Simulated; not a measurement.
# From PBE to G0W0: Ga2O3 (R-3c), part 2 of 3

Wanted: the gap of Ga2O3 (R-3c) with a many-body correction, and the time that it takes.

PBE, then G0W0 on it, plane waves, PAW. Known limits of the many-body steps: finite bands, screening cutoff and k mesh; no spin-orbit coupling in G0W0; d shells not analysed.

So far. Step 2 (The PBE band structure): Over mesh and path the gap is 2.788 eV, from k = (0.000, 0.167, -0.167) to k = Γ. The least direct gap found is 3.040 eV, at k = Γ.

### 3. One-shot GW

G0W0 replaces the xc potential by a self-energy built once from the orbitals of the start. Levels are corrected in the window of bands that the input names, at points of the mesh.

This step: G0W0 on PBE, plane waves, PAW.

File input.yaml:

```yaml
crystal:
  lattice:
    - [2.4986991939, 1.4426246522, 4.4835497685]
    - [-2.4986991939, 1.4426246522, 4.4835497685]
    - [0.0, -2.8852493044, 4.4835497685]
  atoms:
    - { symbol: Ga, position: [0.85558558, 0.85558558, 0.85558558] }
    - { symbol: Ga, position: [0.64441442, 0.64441442, 0.64441442] }
    - { symbol: Ga, position: [0.14441442, 0.14441442, 0.14441442] }
    - { symbol: Ga, position: [0.35558558, 0.35558558, 0.35558558] }
    - { symbol: O, position: [0.75, 0.44683282, 0.05316718] }
    - { symbol: O, position: [0.44683282, 0.05316718, 0.75] }
    - { symbol: O, position: [0.05316718, 0.75, 0.44683282] }
    - { symbol: O, position: [0.25, 0.55316718, 0.94683282] }
    - { symbol: O, position: [0.94683282, 0.25, 0.55316718] }
    - { symbol: O, position: [0.55316718, 0.94683282, 0.25] }
kpoints:
  mp_grid: { grid: [4, 4, 4] }
hamiltonian:
  xc: pbe
  pseudopotentials: { kind: paw, source: dft }
scf:
  occupations: { method: fixed }
gw:
  n_empty_bands: 1631
  ecut_chi: 380
  qp_bands: [v3, c3]
  qp_kpoints: band_edges
  screening: { model: contour_deformation }
```

The run is started by

```console
$ dft run input.yaml --threads 3 --pin off --max-ram 92160MiB --backend cuda --events-out ev --progress --plain --runs-dir out --devices 1 --max-vram 13GiB  # rebuilt from the run's record
```

Numbers of over 12 decimals in the logs are rounded to 6 here.

The program printed:

```text
GPUs: using 1 of 1 available (devices: 1).
[...]
GPU FFT provider: cuFFT
GPU libraries: cuBLAS 13.8.2, cuFFT 12.4.0, cuSOLVER 12.3.4
Crystal: 10 atoms, lattice volume = 96.971 Å³
Basis set: ecut = 1020 eV, 7163 PW (Γ)
Bands: 72, of which v1, the nominal top of the filled ones, is band 60 counted from 1 (59 counted from 0)
Symmetry: 12 space group operations
[...]
k-points: 13 of 64
[...]
GPU buffer pool allocated for 262144 grid points (all kernels)
[...]
SCF iter   1: F=—  HF=-37066.607414 eV  |F-HF|=—  |Δ(HF+E_count)|=         —  Δρ=1.53e-1  dr2=9.35e0  ethr=3.10e-3  ⟨swp⟩=5.0  Hψ=3484  notcnv=0  defer=128
[...]
SCF iter   9: F=-37063.677176 eV  HF=-37063.677176 eV  |F-HF|=1.23e-8  |Δ(HF+E_count)|=   2.06e-7  Δρ=5.16e-6  dr2=1.39e-8  ethr=8.33e-11  ⟨swp⟩=11.8  Hψ=4336  notcnv=0
SCF 1 converged in 9 iterations: F = -37063.677176 eV  dr2 = 1.39e-8
[...]
NSCF: frozen V_eff on 13 k-points
the band table was solved once the SCF had ended and its energy, with any forces and stress, was formed, with the checks that follow a solve (3584 applications of the Hamiltonian). They found nothing against the state; the energy, forces and stress were not computed again (output.eigenvalues in the input reference)
[...]
G₀W₀ screening: q 1/13
[... further progress lines ...]
[...]
SCF converged after 9 iterations
Free energy (F): -37063.677176 eV
[...]
Internal energy: -37063.677176 eV  (E = F + TS)
E sigma→0 (E₀):  -37063.677176 eV
Fermi energy:    10.426707 eV
[...]
--- Band table (eV; the first three rows and the last of 13) ---
  k-point 0: bands = [... 56 lower, 10.1504, 10.1504, 10.2162, 10.2162, 13.2652, 17.1409, 17.2918, 19.3554, ... 8 higher]
  k-point 1: bands = [... 56 lower, 9.8567, 9.9164, 10.2764, 10.4267, 14.8384, 16.9692, 17.7825, 18.6362, ... 8 higher]
  k-point 2: bands = [... 56 lower, 9.4905, 9.4905, 10.3151, 10.3151, 16.8628, 16.8628, 17.1940, 17.1940, ... 8 higher]
  k-point 12: bands = [... 56 lower, 10.1671, 10.1671, 10.1671, 10.1671, 16.3188, 16.3188, 18.3281, 18.3281, ... 8 higher]
--- G₀W₀: contour deformation, 7 samples at zero and on the imaginary axis and 2 off it, 64 q-points, 1631 empty bands' worth ---
  eigenvalues of the whole cell's RPA ε∞ on this k-mesh (on a slab, of 1 + 4πα/V) = 4.1469, 4.2644, 4.2644; static W/v taken at q = 0 is 0.236581
  bands read: the sum over 1691 bands ends inside a degenerate multiplet in 4 slots, whose members it reads at an even weight; the widest, k=0: bands 1691 to 1692 (counted from 1) at 1/2 each
  gw.qp_kpoints: band_edges: 13 of 13 stored k-points solved, in 1 pass; an edge of the gap read off the rows below is read off those points alone
    ik  band        ε_KS         Σx   Σc(E_QP)       V_xc       Z   E_QP_lin       E_QP  E_QP is
     0    58     10.1504   -28.1335     4.1698   -22.6095  0.7672     8.7736     8.7962  root
     0    59     10.2162   -27.0396     4.1147   -21.6082  0.7645     8.8778     8.8994  root
     0    60     10.2162   -27.0396     4.1147   -21.6082  0.7645     8.8778     8.8994  root
     0    61     13.2652   -13.4269    -3.9960   -17.9667  0.8276    13.8105    13.8089  root
     0    62     17.1409   -13.0223    -4.8988   -18.8344  0.8113    18.0614    18.0542  root
     0    63     17.2918    -9.8948    -4.8136   -15.4019  0.8255    17.9894    17.9854  root
     1    58      9.9164   -26.6830     4.0555   -21.3064  0.7651     8.5727     8.5952  root
     1    59     10.2764   -27.2548     4.1928   -21.7309  0.7642     8.9229     8.9453  root
     1    60     10.4267   -27.6176     4.2002   -22.0898  0.7647     9.0774     9.0993  root
     1    61     14.8384   -14.5972    -3.9859   -19.1892  0.8136    15.4468    15.4445  root
     1    62     16.9692   -12.7827    -4.8247   -18.4794  0.8143    17.8474    17.8412  root
     1    63     17.7825   -12.0850    -5.0198   -17.9689  0.8091    18.6536    18.6466  root
     2    58      9.4905   -26.2799     4.3685   -20.5231  0.7597     8.0744     8.1022  root
     2    59     10.3151   -27.5969     4.2186   -22.0407  0.7647     8.9550     8.9776  root
     2    60     10.3151   -27.5969     4.2186   -22.0407  0.7647     8.9550     8.9776  root
     2    61     16.8628   -13.3295    -4.7587   -18.9106  0.8102    17.6909    17.6852  root
     2    62     16.8628   -13.3295    -4.7587   -18.9106  0.8102    17.6909    17.6852  root
     2    63     17.1940   -12.6924    -4.8517   -18.3711  0.8105    18.0269    18.0208  root
     3    58      9.9178   -27.4265     4.2590   -21.7970  0.7644     8.5225     8.5472  root
     3    59     10.1846   -27.0362     4.1952   -21.5050  0.7637     8.8257     8.8486  root
     3    60     10.2344   -27.8635     4.0876   -22.4552  0.7671     8.8927     8.9138  root
     3    61     15.1476   -14.7219    -4.0467   -19.4011  0.8114    15.7826    15.7800  root
     3    62     17.0624   -12.6904    -4.8599   -18.4243  0.8145    17.9427    17.9363  root
     3    63     17.8653   -12.2359    -5.0447   -18.1541  0.8070    18.7462    18.7389  root
     4    58      9.9836   -27.6591     4.2388   -22.0626  0.7650     8.6021     8.6260  root
     4    59     10.0562   -27.2790     4.2286   -21.6958  0.7644     8.6777     8.7016  root
     4    60     10.1768   -27.5887     4.1783   -22.0659  0.7655     8.8097     8.8324  root
     4    61     16.5704   -14.0048    -4.6087   -19.3990  0.8071    17.3610    17.3559  root
     4    62     17.1046   -12.7732    -4.8801   -18.5105  0.8130    17.9681    17.9619  root
     4    63     17.5314   -12.6837    -5.0233   -18.6022  0.8098    18.4338    18.4265  root
     5    58     10.1685   -27.6540     4.2804   -22.0183  0.7642     8.7897     8.8133  root
     5    59     10.1746   -27.5840     4.1327   -22.1219  0.7659     8.8232     8.8452  root
     5    60     10.3984   -27.6807     4.1702   -22.1825  0.7654     9.0487     9.0705  root
     5    61     16.2312   -14.1979    -4.4862   -19.4354  0.8075    16.9868    16.9824  root
     5    62     16.7554   -12.3704    -4.7843   -17.9793  0.8184    17.5854    17.5801  root
     5    63     17.5097   -12.8499    -4.9616   -18.6742  0.8081    18.3792    18.3724  root
     6    58      9.7736   -28.0099     4.0612   -22.5923  0.7693     8.3946     8.4172  root
     6    59     10.2175   -28.0338     4.1420   -22.5601  0.7669     8.8642     8.8859  root
     6    60     10.3221   -27.7671     4.1985   -22.2277  0.7654     8.9590     8.9812  root
     6    61     17.0009   -13.8939    -4.8343   -19.5761  0.8066    17.8552    17.8488  root
[...]
11    58      9.8743   -27.3933     4.2887   -21.7309  0.7639     8.4753     8.5006  root
    11    59     10.1083   -27.7117     4.2117   -22.1452  0.7656     8.7303     8.7535  root
    11    60     10.1083   -27.7117     4.2117   -22.1452  0.7656     8.7303     8.7535  root
    11    61     17.1868   -13.4249    -4.8872   -19.1826  0.8077    18.0642    18.0574  root
    11    62     17.1868   -13.4249    -4.8872   -19.1826  0.8077    18.0642    18.0574  root
    11    63     17.7582   -13.3111    -5.0573   -19.2689  0.8028    18.6666    18.6588  root
    12    58     10.1671   -27.6086     4.1519   -22.1192  0.7656     8.8074     8.8296  root
    12    59     10.1671   -27.6086     4.1519   -22.1192  0.7656     8.8074     8.8296  root
    12    60     10.1671   -27.6086     4.1519   -22.1192  0.7656     8.8074     8.8296  root
    12    61     16.3188   -13.6957    -4.5112   -18.9570  0.8095    17.0735    17.0690  root
    12    62     16.3188   -13.6957    -4.5112   -18.9570  0.8095    17.0735    17.0690  root
    12    63     18.3281   -11.5341    -5.2587   -17.6869  0.8130    19.2299    19.2221  root
```

It took 4.3 min on 1 × NVIDIA H100 80GB HBM3 (shared by 6 runs) with 3 threads of AMD EPYC 7R13 (Zen 3), shared host; peak memory 10 GiB; 7.4 min of CPU time.

This step gave:

```yaml
bands_summed: 1691
rpa_eps_infinity_on_this_mesh_eigenvalues: 4.147, 4.264, 4.264
plane_waves_in_the_screening_matrix: 1593
q_points_in_the_mesh: 64
g0w0_gap_over_the_corrected_points: 4.710 eV
k_of_the_valence_top: 0, 0, 0.25
k_of_the_conduction_bottom: 0, 0, 0
starting_gap_on_the_mesh: 2.839 eV
z_at_the_valence_top: 0.7647
z_at_the_conduction_bottom: 0.8276
least_direct_g0w0_gap_over_the_corrected_points: 4.909 eV
```

Over all 13 irreducible mesh points the G0W0 gap is 4.710 eV, from k = (0.000, 0.000, 0.250) to k = Γ. The PBE gap of this run on the mesh is 2.839 eV. The two states that bound the G0W0 gap lie that far apart at the start, so the correction of the gap is 4.710 − 2.839 = +1.871 eV. The start of this run differs from the step before in mesh (6×6×6 and 4×4×4), files (soft_2 PAW and hard PAW) and plane-wave cutoff (420 eV and 1020 eV).

Labels follow the order of the start: v1 is the top filled band, c1 the lowest empty one; levels that stay degenerate share a row, the window can cut a multiplet, doubted levels are not marked in this list, bands outside the window were not corrected, and the list may be a part of the corrected levels. Levels before and after the correction, in eV, zero at the valence-band top of each column:

```
           conduction bottom  valence top
Kohn-Sham               2.84         0.00
     G0W0               4.71         0.00
```

|  | level | occupation | energy (eV) |
| --- | --- | --- | --- |
| Kohn-Sham | Γ v3 | 2 | -0.276 |
| Kohn-Sham | Γ v2-v1 | 2 | -0.210 |
| Kohn-Sham | Γ c1 | 0 | 2.839 |
| Kohn-Sham | Γ c2 | 0 | 6.714 |
| Kohn-Sham | Γ c3 | 0 | 6.865 |
| Kohn-Sham | (0 0 0.25) v3 | 2 | -0.510 |
| Kohn-Sham | (0 0 0.25) v2 | 2 | -0.150 |
| Kohn-Sham | (0 0 0.25) v1 | 2 | 0.000 |
| Kohn-Sham | (0 0 0.25) c1 | 0 | 4.412 |
| Kohn-Sham | (0 0 0.25) c2 | 0 | 6.542 |
| Kohn-Sham | (0 0 0.25) c3 | 0 | 7.356 |
| G0W0 | Γ v3 | 2 | -0.303 |
| G0W0 | Γ v2-v1 | 2 | -0.200 |
| G0W0 | Γ c1 | 0 | 4.710 |
| G0W0 | Γ c2 | 0 | 8.955 |
| G0W0 | Γ c3 | 0 | 8.886 |
| G0W0 | (0 0 0.25) v3 | 2 | -0.504 |
| G0W0 | (0 0 0.25) v2 | 2 | -0.154 |
| G0W0 | (0 0 0.25) v1 | 2 | 0.000 |
| G0W0 | (0 0 0.25) c1 | 0 | 6.345 |
| G0W0 | (0 0 0.25) c2 | 0 | 8.742 |
| G0W0 | (0 0 0.25) c3 | 0 | 9.547 |

The parts of the quasiparticle energy for the two states that bound the G0W0 gap, in eV on the run's own scale (QP = start + Σx + Σc − Vxc, with Σc at the quasiparticle energy):

| edge | k | band | start | Σx | Σc | Vxc | Z | QP |
| --- | --- | --- | --- | --- | --- | --- | --- | --- |
| valence top | (0.000, 0.000, 0.250) | 60 | 10.427 | −27.618 | 4.200 | −22.090 | 0.765 | 9.099 |
| conduction bottom | Γ | 61 | 13.265 | −13.427 | −3.996 | −17.967 | 0.828 | 13.809 |

### 4. Spin-orbit coupling

This run has two-component orbitals with spin-orbit coupling.

This step: DFT, PBE with spin-orbit coupling, plane waves, PAW.

Edit input.yaml of step 3 so:

```diff
@@ -17,13 +17,24 @@
 kpoints:
-  mp_grid: { grid: [4, 4, 4] }
+  mp_grid: { grid: [6, 6, 6] }
+  band_path:
+    path:
+      - [0.0, 0.0, 0.0]
+      - [0.5, 0.5, 0.5]
+      - [0.76431389, 0.23568611, 0.5]
+      - [0.5, -0.23568611, 0.23568611]
+      - [0.5, 0.0, 0.0]
+      - [0.36784305, -0.36784305, 0.0]
+      - [0.63215695, 0.0, 0.36784305]
+      - [0.5, 0.0, 0.5]
+      - [0.0, 0.1666666667, -0.1666666667]
+    npoints: 1
 hamiltonian:
   xc: pbe
-  pseudopotentials: { kind: paw, source: dft }
 scf:
   occupations: { method: fixed }
-gw:
-  n_empty_bands: 1631
-  ecut_chi: 380
-  qp_bands: [v3, c3]
-  qp_kpoints: band_edges
-  screening: { model: contour_deformation }
+  n_extra_bands: 14
+magnetization:
+  noncollinear: true
+  spin_orbit: true
+output:
+  eigenvalues: true
```

The program printed:

```text
[...]
GPUs: using 1 of 1 available (devices: 1).
[...]
non-collinear run that drives no moment, with spin-orbit: no starting moment large enough to seed its density (crystal.atoms[].spin), no starting occupations that ask for one, no magnetisation constraint and no magnetic field, so the semilocal B_xc is pinned to zero
[...]
GPU FFT provider: cuFFT
GPU libraries: cuBLAS 13.8.2, cuFFT 12.4.0, cuSOLVER 12.3.4
Crystal: 10 atoms, lattice volume = 96.971 Å³
Basis set: ecut = 420 eV, 1899 PW (Γ)
Bands: 102, of which v1, the nominal top of the filled ones, is band 88 counted from 1 (87 counted from 0)
Symmetry: 12 space group operations + 12 with time reversal
[...]
k-points: 32 of 216
Projection manifold: j_resolved (fully-relativistic pseudo-atomic orbitals)
[...]
GPU buffer pool allocated for 46656 grid points (all kernels)
[...]
SCF iter   1: F=—  HF=-18542.136659 eV  |F-HF|=—  |Δ(HF+E_count)|=         —  Δρ=1.14e-1  dr2=5.85e0  dr2_m=0.00e0 (ungated)  ethr=3.10e-3  |M|=0.00e0 ∫|m|=0.00e0 μB  |m|>n=0.0e0 m-floor=0.0e0 τ_xc=0.0e0  β_m=0.30  ⟨swp⟩=4.2  Hψ=6138  notcnv=0  defer=272
[...]
spin=Noncollinear: Resta preconditioning applied to the charge; magnetization (m_x, m_y, m_z) channels mix plain (no charge-response kernel on spin).
SCF iter   2: F=—  HF=-18540.907373 eV  |F-HF|=—  |Δ(HF+E_count)|=    1.23e0  Δρ=7.48e-2  dr2=2.46e0  dr2_m=0.00e0 (ungated)  ethr=3.10e-3  |M|=0.00e0 ∫|m|=0.00e0 μB  |m|>n=0.0e0 m-floor=0.0e0 τ_xc=0.0e0  β_m=0.55  ⟨swp⟩=3.0  Hψ=3322  notcnv=0  defer=256
[...]
SCF iter   9: F=-18540.050993 eV  HF=-18540.050993 eV  |F-HF|=1.64e-8  |Δ(HF+E_count)|=   7.66e-7  Δρ=4.30e-6  dr2=1.83e-8  dr2_m=0.00e0 (ungated)  ethr=1.14e-10  |M|=0.00e0 ∫|m|=0.00e0 μB  |m|>n=0.0e0 m-floor=0.0e0 τ_xc=0.0e0  ⟨swp⟩=11.8  Hψ=6355  notcnv=0
SCF 1 converged in 9 iterations: F = -18540.050993 eV  dr2 = 1.83e-8
[...]
SCF converged after 9 iterations
Magnetization: |M| = 0.0000 μB,  M = (+0.0000, +0.0000, +0.0000) μB
Absolute magnetization: 0.0000 μB (∫|m|)
  site 0: m = (+0.0000, +0.0000, +0.0000) μB, |m| = 0.0000 μB  (R = 0.80 Å)
  site 1: m = (+0.0000, +0.0000, +0.0000) μB, |m| = 0.0000 μB  (R = 0.80 Å)
  site 2: m = (+0.0000, +0.0000, +0.0000) μB, |m| = 0.0000 μB  (R = 0.80 Å)
  site 3: m = (+0.0000, +0.0000, +0.0000) μB, |m| = 0.0000 μB  (R = 0.80 Å)
  site 4: m = (+0.0000, +0.0000, +0.0000) μB, |m| = 0.0000 μB  (R = 0.80 Å)
  site 5: m = (+0.0000, +0.0000, +0.0000) μB, |m| = 0.0000 μB  (R = 0.80 Å)
  site 6: m = (+0.0000, +0.0000, +0.0000) μB, |m| = 0.0000 μB  (R = 0.80 Å)
  site 7: m = (+0.0000, +0.0000, +0.0000) μB, |m| = 0.0000 μB  (R = 0.80 Å)
  site 8: m = (+0.0000, +0.0000, +0.0000) μB, |m| = 0.0000 μB  (R = 0.80 Å)
  site 9: m = (+0.0000, +0.0000, +0.0000) μB, |m| = 0.0000 μB  (R = 0.80 Å)
Free energy (F): -18540.050993 eV
[...]
Internal energy: -18540.050993 eV  (E = F + TS)
E sigma→0 (E₀):  -18540.050993 eV
Fermi energy:    9.148905 eV
[...]
--- Band table (eV; the first three rows and the last of 32) ---
  k-point 0: bands = [... 84 lower, 8.8950, 8.8950, 8.9026, 8.9026, 11.9367, 11.9367, 15.8177, 15.8177, ... 10 higher]
  k-point 1: bands = [... 84 lower, 8.9630, 8.9630, 9.0737, 9.0737, 12.7820, 12.7820, 15.7196, 15.7196, ... 10 higher]
  k-point 2: bands = [... 84 lower, 8.9549, 8.9549, 9.0904, 9.0904, 14.2611, 14.2611, 15.6006, 15.6006, ... 10 higher]
  k-point 31: bands = [... 84 lower, 8.8583, 8.8583, 8.8583, 8.8583, 14.9931, 14.9931, 14.9931, 14.9931, ... 10 higher]
```

Elapsed: 6.4 s, on 1 × NVIDIA H100 80GB HBM3 (shared by 6 runs) with 3 threads; peak memory 1 GiB; 13 s of CPU time.

This step gave:

| Item | Value |
| --- | --- |
| gap | 2.788 eV |
| valence top at | k = (0.000, 0.167, -0.167) |
| conduction bottom at | Γ |
| least direct gap | 3.034 eV |

Over mesh and listed points the gap is 2.788 eV, from k = (0.000, 0.167, -0.167) to k = Γ. The least direct gap found is 3.034 eV, at k = Γ. PBE+SOC against PBE: 2.788 − 2.788 = +0.000 eV, with the same mesh, set of files (read in its fully relativistic form for the spin-orbit run) and cutoff, and both edges at the same k points. The spin-orbit run sees mesh and listed points alone, so its gap is an upper bound: the coupling can move an edge off these points, and the change over the zone, its sign included where it is small, is not known.

(Continued in part 3 of 3.)

[Paths, hosts, dates, memory and timing lines, banners, echoed tables and standing remarks are left out of the program output.]

[Logs are printed without paths, hosts, clocks, repeated set-up lines and the standing remarks that a program may print on its own settings, such as how far it seeks lower states.]

[Runs of the session that timed out or met a known fault of the program may be left out.]

[Cells called generated may have been cut or substituted from an entry of the Crystallography Open Database or the Materials Project.]

[Hosts, paths, dates, database ids (printed as entryN), source tags and the programs' standing remarks are cut or masked in the printed files.]

[Where an RPA ε∞ is given, it is that of the G0W0 mesh and is not shown converged in it. Names of k-points follow the symmetry that the program found, which can be lower than the space group named. Band edges on a path are those of the sampled points; other points can move an edge, and change direct to indirect where valleys lie close.]

[Hybrid gaps are those of their k-mesh and are not shown converged in it.]
